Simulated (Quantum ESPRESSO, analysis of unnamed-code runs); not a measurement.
# Vibrations at H_F in LiF (Fm-3m) from displaced atoms (Quantum ESPRESSO)

Aim: the highest vibrational modes at H_F in LiF (Fm-3m), charge 0, from forces under small displacements. Model: a cell of 64 host atoms with 1 F taken out and 1 H put in.

Calculated with Quantum ESPRESSO 7.5; Quantum ESPRESSO plane-wave DFT, LDA-PW92, PseudoDojo 0.4.1 SR LDA standard potentials; relaxation and finite-displacement force constants of a defect supercell.

## 1. Starting point

The cell holds 64 atoms: 32 Li, 31 F and 1 H. Its edges and angles: a = 7.810 Å, b = 7.810 Å, c = 7.810 Å, α = 90.0°, β = 90.0°, γ = 90.0°. It derives from LiF. Nearest the centre at fractional (0.250, 0.500, 0.500): H31 at 0.01 Å, Li12 at 1.94 Å, Li27 at 1.95 Å, Li57 at 1.95 Å, Li19 at 1.95 Å, Li28 at 1.96 Å, Li25 at 1.96 Å, F53 at 2.73 Å.

The host's cell was relaxed beforehand at this level; the supercell's shortest repeat is 7.8 Å, and it is sampled at the zone centre.

## 2. Relaxation

Harmonic modes want a structure without forces; the start is slightly displaced and has no symmetry.

Input file pw.in:

```
&CONTROL
  calculation = 'relax'
  prefix = 'pwscf'
  outdir = './tmp'
  pseudo_dir = './pseudo'
  tprnfor = .true.
  disk_io = 'low'
  nstep = 90
  forc_conv_thr = 0.00047
  etot_conv_thr = 0.0001
/
&SYSTEM
  ibrav = 0
  nat = 64
  ntyp = 3
  ecutwfc = 84
  nbnd = 165
  occupations = 'smearing'
  smearing = 'fd'
  degauss = 0.00073499
  nosym = .true.
/
&ELECTRONS
  conv_thr = 6d-08
  electron_maxstep = 100
  mixing_beta = 0.5
/
&IONS
  ion_dynamics = 'bfgs'
/
ATOMIC_SPECIES
Li     6.9400 Li.upf
F     18.9984 F.upf
H      1.0080 H.upf
CELL_PARAMETERS angstrom
   7.8097233916    0.0000000000    0.0000000000
   0.0000000000    7.8097233916    0.0000000000
   0.0000000000    0.0000000000    7.8097233916
ATOMIC_POSITIONS crystal
Li     0.0000023627    0.0005737954   -0.0005265318
Li    -0.0017105443    0.2491267217    0.2480953617
Li     0.2501155168    0.0025741281    0.2490546275
Li     0.2488082646    0.2509408311    0.0006854667
F      0.0002024673   -0.0017871338    0.2499438165
F      0.0013354568    0.2474181905   -0.0008789346
F      0.2463483545   -0.0024767927   -0.0035373885
F      0.2495484645    0.2475656376    0.2505210127
Li     0.0003010691   -0.0003590350    0.4951661034
Li    -0.0010346581    0.2499068451    0.7502176306
Li     0.2470610948   -0.0009176124    0.7481205754
Li     0.2484464804    0.2520376495    0.4984489822
F     -0.0000624639    0.0016986322    0.7488790888
F     -0.0002145440    0.2502121666    0.5001225045
F      0.2476470566    0.0001462412    0.5026098685
F      0.2470284261    0.2516506014    0.7502292412
Li    -0.0012320610    0.5038421653    0.0014640590
Li    -0.0023034534    0.7501431220    0.2511076377
Li     0.2496374095    0.5013116539    0.2498722413
Li     0.2512815708    0.7527629453   -0.0012977327
F      0.0003901648    0.4991101332    0.2502444422
F     -0.0022802239    0.7488873455   -0.0003768302
F      0.2517262402    0.5021996080   -0.0025420768
F      0.2484737442    0.7512424962    0.2461731939
Li    -0.0008896023    0.4998131427    0.5024143268
Li     0.0013241261    0.7493715269    0.7492920827
Li     0.2495194540    0.5029262164    0.7491778999
Li     0.2494167264    0.7506772117    0.4997680383
F     -0.0003789204    0.4978602306    0.7499778709
F     -0.0008519787    0.7522397614    0.5012543757
H      0.2499536278    0.5012837478    0.4993472185
F      0.2520208008    0.7499896292    0.7511204923
Li     0.4975206038    0.0006658623   -0.0032425043
Li     0.4960907791    0.2494151966    0.2482715247
Li     0.7503150934    0.0043114650    0.2484025237
Li     0.7488016024    0.2503945158    0.0009469221
F      0.4996611799   -0.0003955268    0.2513492084
F      0.5009985776    0.2480146368   -0.0001520822
F      0.7500677748   -0.0020253303    0.0004990684
F      0.7483521379    0.2518670316    0.2503702037
Li     0.5001715294   -0.0011351779    0.4997721882
Li     0.4961629634    0.2478269253    0.7506969001
Li     0.7459116983    0.0016260663    0.7466463028
Li     0.7514534545    0.2483760685    0.5014961946
F      0.5002515157   -0.0029517722    0.7523992183
F      0.5027690619    0.2498736097    0.4994738938
F      0.7496929463   -0.0018729581    0.5021100365
F      0.7489572769    0.2499016795    0.7484763294
Li     0.4987975123    0.4975458955    0.0024144312
Li     0.4997040467    0.7518552289    0.2500255923
Li     0.7486662712    0.4993725413    0.2489239740
Li     0.7500152869    0.7492792315   -0.0005760544
F      0.4973521956    0.4984503050    0.2531769196
F      0.4987107740    0.7479754204    0.0006478968
F      0.7527029233    0.4972072808   -0.0004005043
F      0.7487860276    0.7466176405    0.2514115610
Li     0.4999549717    0.5001372171    0.4985550484
Li     0.5008734960    0.7489641810    0.7497255283
Li     0.7478713828    0.4976642526    0.7525651328
Li     0.7490260128    0.7505602254    0.4999350993
F      0.4991527001    0.4990243682    0.7512101887
F      0.4994202081    0.7497091248    0.5000426806
F      0.7522596991    0.5013070456    0.5007348537
F      0.7489175582    0.7473456767    0.7518237456
K_POINTS gamma
```

Started as:

```console
$ OMP_NUM_THREADS=1 mpirun -n 4 pw.x -in pw.in > pw.out
```

Log:

```text
[shortened: banners, details of potentials and solvers, and blank lines are left out]
     gamma-point specific algorithms are used
     one sub-group per band group will be used
     scalapack distributed-memory algorithm (size of sub-group:  2*  2 procs)
     bravais-lattice index     =            0
     lattice parameter (alat)  =      14.7582  a.u.
     unit-cell volume          =    3214.4269 (a.u.)^3
     number of atoms/cell      =           64
     number of atomic types    =            3
     number of electrons       =       314.00
     number of Kohn-Sham states=          165
     kinetic-energy cutoff     =      84.0000  Ry
     charge density cutoff     =     336.0000  Ry
     scf convergence threshold =      6.0E-08
     mixing beta               =       0.5000
     number of iterations used =            8  plain     mixing
     energy convergence thresh.=      1.0E-04
     force convergence thresh. =      4.7E-04
     Exchange-correlation= SLA  PW   NOGX NOGC
                           (   1   4   0   0   0   0   0)
     nstep                     =           90
     crystal axes: (cart. coord. in units of alat)
               a(1) = (   1.000000   0.000000   0.000000 )
               a(2) = (   0.000000   1.000000   0.000000 )
               a(3) = (   0.000000   0.000000   1.000000 )
     PseudoPot. # 1 for Li read from file:
     Li.upf
     Pseudo is Norm-conserving, Zval =  3.0
     PseudoPot. # 2 for F  read from file:
     F.upf
     Pseudo is Norm-conserving + core correction, Zval =  7.0
     PseudoPot. # 3 for H  read from file:
     H.upf
     Pseudo is Norm-conserving, Zval =  1.0
     atomic species   valence    mass     pseudopotential
     Li                3.00     6.94000     Li( 1.00)
     F                 7.00    18.99840     F ( 1.00)
     H                 1.00     1.00800     H ( 1.00)
     No symmetry found
     site n.     atom                  positions (alat units)
         1        Li     tau(   1) = (   0.0000024   0.0005738  -0.0005265  )
         2        Li     tau(   2) = (  -0.0017105   0.2491267   0.2480954  )
         3        Li     tau(   3) = (   0.2501155   0.0025741   0.2490546  )
         4        Li     tau(   4) = (   0.2488083   0.2509408   0.0006855  )
[...]
number of k points=     1  Fermi-Dirac smearing, width (Ry)=  0.0007
                       cart. coord. in units 2pi/alat
        k(    1) = (   0.0000000   0.0000000   0.0000000), wk =   2.0000000
     Dense  grid:   167074 G-vectors     FFT dimensions: (  90,  90,  90)
     starting charge     313.8509, renormalised to     314.0000
     Self-consistent Calculation
     iteration #  1     ecut=    84.00 Ry     beta= 0.50
     total energy              =   -1987.91578554 Ry
     estimated scf accuracy    <       3.49522793 Ry
     iteration #  2     ecut=    84.00 Ry     beta= 0.50
     total energy              =   -1988.93055899 Ry
     estimated scf accuracy    <       0.39138183 Ry
     iteration #  3     ecut=    84.00 Ry     beta= 0.50
     total energy              =   -1988.96858536 Ry
     estimated scf accuracy    <       0.03282872 Ry
[...]
estimated scf accuracy    <       0.00003933 Ry
     iteration #  7     ecut=    84.00 Ry     beta= 0.50
     total energy              =   -1988.97188584 Ry
     estimated scf accuracy    <       0.00000211 Ry
     iteration #  8     ecut=    84.00 Ry     beta= 0.50
     total energy              =   -1988.97188601 Ry
     estimated scf accuracy    <       0.00000013 Ry
     iteration #  9     ecut=    84.00 Ry     beta= 0.50
     End of self-consistent calculation
          k = 0.0000 0.0000 0.0000 ( 20926 PWs)   bands (ev):
   -38.4095 -38.3778 -38.3587 -38.3573 -38.3461 -38.3412 -38.3347 -38.3247
   -38.3170 -38.3118 -38.3007 -38.2784 -38.2776 -38.2747 -38.2694 -38.2622
   -38.2549 -38.2536 -38.2412 -38.2370 -38.2299 -38.2269 -38.2212 -38.2140
   -38.2051 -38.1986 -38.1928 -38.1842 -38.1730 -38.1651 -38.1525 -38.1396
[...]
the Fermi energy is     6.0396 ev
!    total energy              =   -1988.97188604 Ry
     estimated scf accuracy    <          2.3E-09 Ry
     smearing contrib. (-TS)   =       0.00000000 Ry
     internal energy E=F+TS    =   -1988.97188604 Ry
     The total energy is F=E-TS. E is the sum of the following terms:
     one-electron contribution =    -748.21075004 Ry
     hartree contribution      =     502.98664431 Ry
     xc contribution           =    -442.96541883 Ry
     ewald contribution        =   -1300.78236148 Ry
     convergence has been achieved in   9 iterations
     Forces acting on atoms (cartesian axes, Ry/au):
     atom    1 type  1   force =    -0.00189721   -0.00272959   -0.00305576
     atom    2 type  1   force =     0.00099713    0.00289910    0.00188966
     atom    3 type  1   force =    -0.00105013   -0.00559689    0.00074273
     atom    4 type  1   force =    -0.00198231    0.00047334   -0.00427064
[...]
Total force =     0.042724     Total SCF correction =     0.000035
     BFGS Geometry Optimization
     Energy error            =      1.8E-03 Ry
     Gradient error          =      7.7E-03 Ry/Bohr
     number of scf cycles    =   1
     number of bfgs steps    =   0
     energy             new  =   -1988.9718860400 Ry
     new trust radius        =       0.0109346264 bohr
     new conv_thr            =       0.0000000600 Ry
ATOMIC_POSITIONS (crystal)
Li              -0.0001261896        0.0003888420       -0.0007335864
Li              -0.0016429798        0.2493231608        0.2482234029
Li               0.2500443610        0.0021948900        0.2491049537
Li               0.2486739459        0.2509729043        0.0003960937
[...]
Self-consistent Calculation
[...]
k = 0.0000 0.0000 0.0000 ( 20926 PWs)   bands (ev):
[...]
the Fermi energy is     6.0506 ev
!    total energy              =   -1988.97810977 Ry
[...]
convergence has been achieved in   4 iterations
     Forces acting on atoms (cartesian axes, Ry/au):
[...]
Total force =     0.003193     Total SCF correction =     0.000027
[...]
number of scf cycles    =  10
     number of bfgs steps    =   9
     energy             old  =   -1988.9780974765 Ry
     energy             new  =   -1988.9781097711 Ry
     CASE: energy            _new < energy            _old
     WARNING: bfgs curvature condition failed, Theta= 0.993
     new trust radius        =       0.0015246971 bohr
[...]
ATOMIC_POSITIONS (crystal)
[...]
Self-consistent Calculation
[...]
k = 0.0000 0.0000 0.0000 ( 20926 PWs)   bands (ev):
[...]
the Fermi energy is     6.0507 ev
!    total energy              =   -1988.97812531 Ry
[...]
convergence has been achieved in   4 iterations
     Forces acting on atoms (cartesian axes, Ry/au):
[...]
Total force =     0.002727     Total SCF correction =     0.000043
[...]
number of scf cycles    =  11
     number of bfgs steps    =  10
     energy             old  =   -1988.9781097711 Ry
     energy             new  =   -1988.9781253081 Ry
     CASE: energy            _new < energy            _old
     new trust radius        =       0.0022870456 bohr
[...]
ATOMIC_POSITIONS (crystal)
[...]
Self-consistent Calculation
     iteration #  1     ecut=    84.00 Ry     beta= 0.50
     total energy              =   -1988.97814397 Ry
     estimated scf accuracy    <       0.00000285 Ry
     iteration #  2     ecut=    84.00 Ry     beta= 0.50
     total energy              =   -1988.97814418 Ry
     estimated scf accuracy    <       0.00000023 Ry
     iteration #  3     ecut=    84.00 Ry     beta= 0.50
     total energy              =   -1988.97814420 Ry
     estimated scf accuracy    <       0.00000001 Ry
     iteration #  4     ecut=    84.00 Ry     beta= 0.50
     total energy              =   -1988.97814420 Ry
     estimated scf accuracy    <          1.4E-09 Ry
     iteration #  5     ecut=    84.00 Ry     beta= 0.50
     End of self-consistent calculation
          k = 0.0000 0.0000 0.0000 ( 20926 PWs)   bands (ev):
   -38.3649 -38.3041 -38.3035 -38.3018 -38.3016 -38.3006 -38.2899 -38.2738
   -38.2729 -38.2724 -38.2709 -38.2705 -38.2703 -38.2698 -38.2683 -38.2671
   -38.2666 -38.2666 -38.2634 -38.2527 -38.2487 -38.2484 -38.2476 -38.2441
   -38.2436 -38.2427 -38.2282 -38.2179 -38.2174 -38.2158 -38.2055 -38.2041
[...]
the Fermi energy is     6.0507 ev
!    total energy              =   -1988.97814420 Ry
     estimated scf accuracy    <          5.9E-11 Ry
     smearing contrib. (-TS)   =       0.00000000 Ry
     internal energy E=F+TS    =   -1988.97814420 Ry
     The total energy is F=E-TS. E is the sum of the following terms:
     one-electron contribution =    -748.19035225 Ry
     hartree contribution      =     502.94750518 Ry
     xc contribution           =    -442.96074653 Ry
     ewald contribution        =   -1300.77455060 Ry
     convergence has been achieved in   5 iterations
     Forces acting on atoms (cartesian axes, Ry/au):
     atom    1 type  1   force =     0.00003401    0.00023219   -0.00006259
     atom    2 type  1   force =    -0.00026384   -0.00007663    0.00009638
     atom    3 type  1   force =     0.00014185   -0.00011987    0.00018898
     atom    4 type  1   force =    -0.00000437    0.00000581   -0.00002194
[...]
Total force =     0.002035     Total SCF correction =     0.000018
     Energy error            =      1.9E-05 Ry
     Gradient error          =      4.6E-04 Ry/Bohr
     bfgs converged in  12 scf cycles and  11 bfgs steps
     (criteria: energy <  1.0E-04 Ry, force <  4.7E-04 Ry/Bohr)
     End of BFGS Geometry Optimization
     Final energy             =   -1988.9781442014 Ry
Begin final coordinates
ATOMIC_POSITIONS (crystal)
Li              -0.0007699113       -0.0003922399       -0.0003601667
Li              -0.0003363910        0.2502576113        0.2498809362
Li               0.2491759538        0.0000696477        0.2493623779
Li               0.2491810891        0.2498503992       -0.0002936098
[...]
End final coordinates
   JOB DONE.
```

Elapsed: 3.4 min, on 4 MPI ranks of Arm Neoverse V1, shared host; peak memory 0.79 GiB.

Step by step:

| step | energy less that of the first step (eV) |
| --- | --- |
| 0 | 0.0000 |
| 1 | -0.0226 |
| 2 | -0.0429 |
| 3 | -0.0645 |
| 4 | -0.0772 |
| 5 | -0.0790 |
| 6 | -0.0810 |
| 7 | -0.0833 |
| 8 | -0.0845 |
| 9 | -0.0847 |
| 10 | -0.0849 |
| 11 | -0.0851 |

The atoms that moved most (Å):

| atom | dx | dy | dz | length |
| --- | --- | --- | --- | --- |
| Li43 | 0.026 | -0.016 | 0.025 | 0.039 |
| F7 | 0.023 | 0.019 | 0.024 | 0.038 |
| Li35 | -0.009 | -0.035 | 0.011 | 0.038 |
| Li9 | -0.008 | 0.003 | 0.034 | 0.035 |
| F55 | -0.027 | 0.019 | 0.005 | 0.033 |
| Li17 | 0.006 | -0.030 | -0.012 | 0.033 |
| F53 | 0.018 | 0.011 | -0.025 | 0.032 |
| F23 | -0.019 | -0.017 | 0.020 | 0.032 |

From the first step to the last the energy fell by 0.085 eV, and the largest move was 0.039 Å (Li43).

## 3. Displaced atoms

Forces at +u and −u give one row of force constants by a central difference; the threshold is tighter, since small differences of forces are read.

7 atoms, the light atom and those nearest to it (Li12, Li19, Li25, Li27, Li28, H31 and Li57) are moved by ±0.015 Å along x, y and z, one at a time: 42 runs. The first:

Input file pw.in:

```
&CONTROL
  calculation = 'scf'
  prefix = 'pwscf'
  outdir = './tmp'
  pseudo_dir = './pseudo'
  tprnfor = .true.
  disk_io = 'low'
/
&SYSTEM
  ibrav = 0
  nat = 64
  ntyp = 3
  ecutwfc = 84
  nbnd = 165
  occupations = 'smearing'
  smearing = 'fd'
  degauss = 0.00073499
  nosym = .true.
/
&ELECTRONS
  conv_thr = 1d-09
  electron_maxstep = 100
  mixing_beta = 0.5
  startingpot = 'file'
  startingwfc = 'file'
/
ATOMIC_SPECIES
Li     6.9400 Li.upf
F     18.9984 F.upf
H      1.0080 H.upf
CELL_PARAMETERS angstrom
   7.8097233916    0.0000000000    0.0000000000
   0.0000000000    7.8097233916    0.0000000000
   0.0000000000    0.0000000000    7.8097233916
ATOMIC_POSITIONS crystal
Li    -0.0007699113   -0.0003922399   -0.0003601667
Li    -0.0003363910    0.2502576113    0.2498809362
[... 9 atom lines left out ...]
Li     0.2512363060    0.2490870385    0.4996182619
[... 6 atom lines left out ...]
Li     0.2493680346    0.5003306395    0.2488040907
[... 7 atom lines left out ...]
Li     0.2495514549    0.5001477963    0.7510621657
Li     0.2496695442    0.7513497118    0.4996895299
[... 2 atom lines left out ...]
H      0.2495272499    0.5001960847    0.4999003052
[... 25 atom lines left out ...]
Li     0.5008107610    0.4996699215    0.5000166558
[... 6 atom lines left out ...]
F      0.7494117171    0.7495385165    0.7498841069
K_POINTS gamma
```

Log:

```text
[shortened: banners, details of potentials and solvers, and blank lines are left out]
[banner, memory and clock lines left out]
     gamma-point specific algorithms are used
     one sub-group per band group will be used
     bravais-lattice index     =            0
     lattice parameter (alat)  =      14.7582  a.u.
     unit-cell volume          =    3214.4269 (a.u.)^3
     number of atoms/cell      =           64
     number of atomic types    =            3
     number of electrons       =       314.00
     number of Kohn-Sham states=          165
     kinetic-energy cutoff     =      84.0000  Ry
     charge density cutoff     =     336.0000  Ry
     scf convergence threshold =      1.0E-09
     mixing beta               =       0.5000
     number of iterations used =            8  plain     mixing
     Exchange-correlation= SLA  PW   NOGX NOGC
                           (   1   4   0   0   0   0   0)
     crystal axes: (cart. coord. in units of alat)
[...]
The initial density is read from file :
     ./tmp/pwscf.save/charge-density
     Self-consistent Calculation
     iteration #  1     ecut=    84.00 Ry     beta= 0.50
     total energy              =   -1988.97843164 Ry
     estimated scf accuracy    <       0.00803644 Ry
     iteration #  2     ecut=    84.00 Ry     beta= 0.50
[...]
total energy              =   -1988.97810637 Ry
     estimated scf accuracy    <          4.4E-09 Ry
     iteration #  7     ecut=    84.00 Ry     beta= 0.50
[...]
k = 0.0000 0.0000 0.0000 ( 20926 PWs)   bands (ev):
   -38.3651 -38.3054 -38.3037 -38.3031 -38.3020 -38.2995 -38.2900 -38.2750
[...]
the Fermi energy is     6.0507 ev
!    total energy              =   -1988.97810637 Ry
     estimated scf accuracy    <          3.1E-10 Ry
[...]
convergence has been achieved in   7 iterations
     Forces acting on atoms (cartesian axes, Ry/au):
     atom    1 type  1   force =     0.00003428    0.00023712   -0.00006233
[...]
Total force =     0.003737     Total SCF correction =     0.000040
```

The job ended after 18 s (4 MPI ranks; peak memory 0.83 GiB; 73 s of CPU time).

Force on H31 when it is itself moved (eV/Å):

| move | Fx | Fy | Fz |
| --- | --- | --- | --- |
| −x | 0.0553 | -0.0041 | -0.0006 |
| +x | -0.0583 | -0.0041 | -0.0006 |
| −y | -0.0015 | 0.0528 | -0.0006 |
| +y | -0.0015 | -0.0610 | -0.0006 |
| −z | -0.0015 | -0.0041 | 0.0563 |
| +z | -0.0015 | -0.0041 | -0.0575 |

The 42 runs took 12 min together.

## 4. The modes

The force constants among the moved atoms are symmetrised, corrected on the diagonal by the sum over all atoms, weighted by the masses and diagonalised.

Frequencies (cm⁻¹): 351, 351, 351, 351, 352, 352, 389, 389, 398, 399, 399, 439, 439, 439, 467, 467, 467, 523, 1016, 1017, 1017.

The highest, neighbours within 1.3 cm⁻¹ together:

| mode (cm⁻¹) | modes | mostly on | share |
| --- | --- | --- | --- |
| 1017 | 3 | H31 | 0.99 |
| 523 | 1 | 6 Li atoms | 1.00 |
| 467 | 3 | 6 Li atoms | 1.00 |
| 439 | 3 | 6 Li atoms | 0.99 |

With one mass changed (modes that lie mostly on that atom and can be followed):

| atom | new mass (u) | mode (cm⁻¹) | with the new mass (cm⁻¹) | old over new |
| --- | --- | --- | --- | --- |
| H31 | 2.014 | 1017 | 725 | 1.403 |
| H31 | 2.014 | 1017 | 725 | 1.403 |
| H31 | 2.014 | 1016 | 724 | 1.403 |

## 5. Outcome

| Quantity | Value |
| --- | --- |
| atoms displaced | 7 |
| highest modes | 1017 (3 modes), 523, 467 (3 modes), 439 (3 modes) cm⁻¹ |
| highest mode lies on | H31, share 0.99 |

In words: The highest mode lies at 1017 cm⁻¹, with a share of 0.99 on H31. In the relaxed cell the nearest neighbours of H31 are Li19 at 1.96 Å, Li12 at 1.96 Å and Li25 at 1.96 Å. Whether the electrons beyond those of H⁺ bind to the hydrogen or fill the cell's lowest conduction state wasn't tested here. A mass of 2.01 u on H31 moves the 1017 cm⁻¹ mode to 725 cm⁻¹, a ratio of 1.403 against 1.414 for the atom alone on a fixed wall. The host's spectrum isn't part of this session; modes inside it are discrete here only because the other atoms are held. The runs told in this session's steps took 15 min of wall time together, on 4 MPI ranks. Limits: harmonic modes at zero temperature, one cell at the zone centre, and LDA-PW92's own bond lengths, which move frequencies by a few per cent; hydrogen in a bridge or a short hydrogen bond is strongly anharmonic, and modes on the outer displaced atoms depend on the cut.

[Logs are printed without paths, hosts, clocks, repeated set-up lines and the standing remarks that a program may print on its own settings, such as how far it seeks lower states.]

[Hosts, paths, dates, database ids (printed as entryN), source tags and the programs' standing remarks are cut or masked in the printed files.]
